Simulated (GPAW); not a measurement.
Consider AlN (wurtzite (AlN)1-x(InN)x, x = 0, P6_3mc).

```xyz
16
Lattice="6.2240 0.0000 0.0000 0.0000 5.3901 0.0000 0.0000 0.0000 4.9820" Properties=species:S:1:pos:R:3 pbc="T T T"
Al    0.0000    5.3900    0.0049
N     0.0000    1.7958    0.5922
Al    0.0000    1.7967    2.4957
N     0.0000    0.0002    3.0838
Al    1.5560    2.6949    0.0048
N     1.5561    4.4909    0.5923
Al    1.5560    4.4918    2.4957
N     1.5561    2.6952    3.0838
Al    3.1120    5.3900    0.0048
N     3.1120    1.7958    0.5923
Al    3.1120    1.7967    2.4956
N     3.1120    0.0002    3.0838
Al    4.6680    2.6949    0.0048
N     4.6679    4.4909    0.5923
Al    4.6680    4.4918    2.4957
N     4.6679    2.6952    3.0838
```

Absorber: atom 2, with 3 Al at 1.89 Å and 1 Al at 1.90 Å (tetrahedral). Method: GPAW, PBE, excited-electron core hole (neutral cell), 16-atom cell with 5.0 Å between holes, 4×4×4 k points, dipole transitions, Gaussian full width 0.9 eV up to 4 eV, rising linearly to 3.5 eV at 25 eV.

Q: Predict the near-edge structure at the N K edge.

Main maxima up to 23 eV above the zero (height): 2.4 eV (1.92), 5.0 eV (2.27), 7.3 eV (2.10), 11.2 eV (0.69) and 21.1 eV (1.18). A K edge sees empty p states on the absorber. The total-energy difference is 407.25 eV. One term is added: -7.82 eV, since the hole is spin-paired here and a spin-polarised one costs that much less in the free atom (computed apart). The photon energy is then 399.43 eV. The functional leaves an error of a few eV in such absolute values.

The N K spectrum (energy from the bottom of the conduction band, which holds the excited electron; intensity scaled to a mean of 1 over the first 20 eV; polarised curves are means over the symmetry-equivalent atoms):

| E (eV) | isotropic | ε ⊥ c | ε ∥ c |
| --- | --- | --- | --- |
| -2.0 | 0.00 | 0.00 | 0.00 |
| -1.5 | 0.00 | 0.00 | 0.00 |
| -1.0 | 0.00 | 0.00 | 0.00 |
| -0.5 | 0.00 | 0.00 | 0.00 |
| 0.0 | 0.00 | 0.01 | 0.00 |
| 0.5 | 0.04 | 0.05 | 0.03 |
| 1.0 | 0.21 | 0.20 | 0.22 |
| 1.5 | 0.78 | 0.73 | 0.90 |
| 2.0 | 1.64 | 1.59 | 1.73 |
| 2.5 | 1.91 | 1.87 | 1.99 |
| 3.0 | 1.63 | 1.54 | 1.81 |
| 3.5 | 1.38 | 1.37 | 1.39 |
| 4.0 | 1.40 | 1.56 | 1.07 |
| 4.5 | 1.86 | 2.14 | 1.30 |
| 5.0 | 2.27 | 2.49 | 1.84 |
| 5.5 | 2.01 | 2.03 | 1.98 |
| 6.0 | 1.60 | 1.57 | 1.66 |
| 6.5 | 1.60 | 1.46 | 1.87 |
| 7.0 | 1.99 | 1.74 | 2.48 |
| 7.5 | 2.04 | 1.82 | 2.48 |
| 8.0 | 1.60 | 1.47 | 1.86 |
| 8.5 | 1.11 | 1.11 | 1.12 |
| 9.0 | 0.78 | 0.89 | 0.57 |
| 9.5 | 0.62 | 0.76 | 0.34 |
| 10.0 | 0.59 | 0.72 | 0.31 |
| 10.5 | 0.64 | 0.75 | 0.40 |
| 11.0 | 0.69 | 0.76 | 0.55 |
| 11.5 | 0.68 | 0.68 | 0.67 |
| 12.0 | 0.60 | 0.56 | 0.69 |
| 12.5 | 0.50 | 0.44 | 0.61 |
| 13.0 | 0.41 | 0.36 | 0.51 |
| 13.5 | 0.38 | 0.35 | 0.46 |
| 14.0 | 0.41 | 0.39 | 0.46 |
| 14.5 | 0.46 | 0.45 | 0.48 |
| 15.0 | 0.49 | 0.49 | 0.49 |
| 15.5 | 0.51 | 0.50 | 0.51 |
| 16.0 | 0.52 | 0.50 | 0.55 |
| 16.5 | 0.57 | 0.53 | 0.63 |
| 17.0 | 0.65 | 0.61 | 0.74 |
| 17.5 | 0.76 | 0.73 | 0.84 |
| 18.0 | 0.88 | 0.86 | 0.92 |
| 18.5 | 0.98 | 0.99 | 0.96 |
| 19.0 | 1.05 | 1.09 | 0.98 |
| 19.5 | 1.10 | 1.15 | 0.99 |
| 20.0 | 1.14 | 1.20 | 1.00 |
| 20.5 | 1.16 | 1.24 | 1.01 |
| 21.0 | 1.18 | 1.26 | 1.03 |
| 21.5 | 1.17 | 1.24 | 1.04 |
| 22.0 | 1.14 | 1.18 | 1.05 |
| 22.5 | 1.08 | 1.09 | 1.05 |
| 23.0 | 0.99 | 0.97 | 1.03 |
| 23.5 | 0.90 | 0.85 | 0.99 |
| 24.0 | 0.81 | 0.74 | 0.94 |

The holes are only 5.0 Å apart, so the shape is probably not converged with cell size; no larger cell was run here. The mesh is coarse (0.32 Å⁻¹ between points), so small maxima may be mesh ripples.

What the underlying runs cost (GPAW, PBE, AlN, 16 atoms, cutoff 500 eV), all on 4 MPI ranks of Intel Xeon Platinum 8223CL at 3.00GHz (Skylake/Cascade Lake), shared host:

| run | k-mesh | spectrum's k-mesh | empty bands | core hole | wall time |
| --- | --- | --- | --- | --- | --- |
| SCF | 4×5×5 | – | – | – | 43 s |
| core-level spectrum | 3×3×3 | 4×4×4 | 87 | XCH | 77 s |

[Banner, clock and machine lines of the logs are left out without a mark of their own.]

[Logs are printed without paths, hosts, clocks, repeated set-up lines and the standing remarks that a program may print on its own settings, such as how far it seeks lower states.]

[Hosts, paths, dates, database ids (printed as entryN), source tags and the programs' standing remarks are cut or masked in the printed files.]

[Lists of maxima count a maximum above −3 eV only where it reaches 4 % of the highest in the window and stands out from its surroundings by 2 % of it (1.5 % where it reaches 55 %); shoulders and weaker maxima are passed over, and of the rest the first, up to two pre-edge ones and the few strongest are named.]
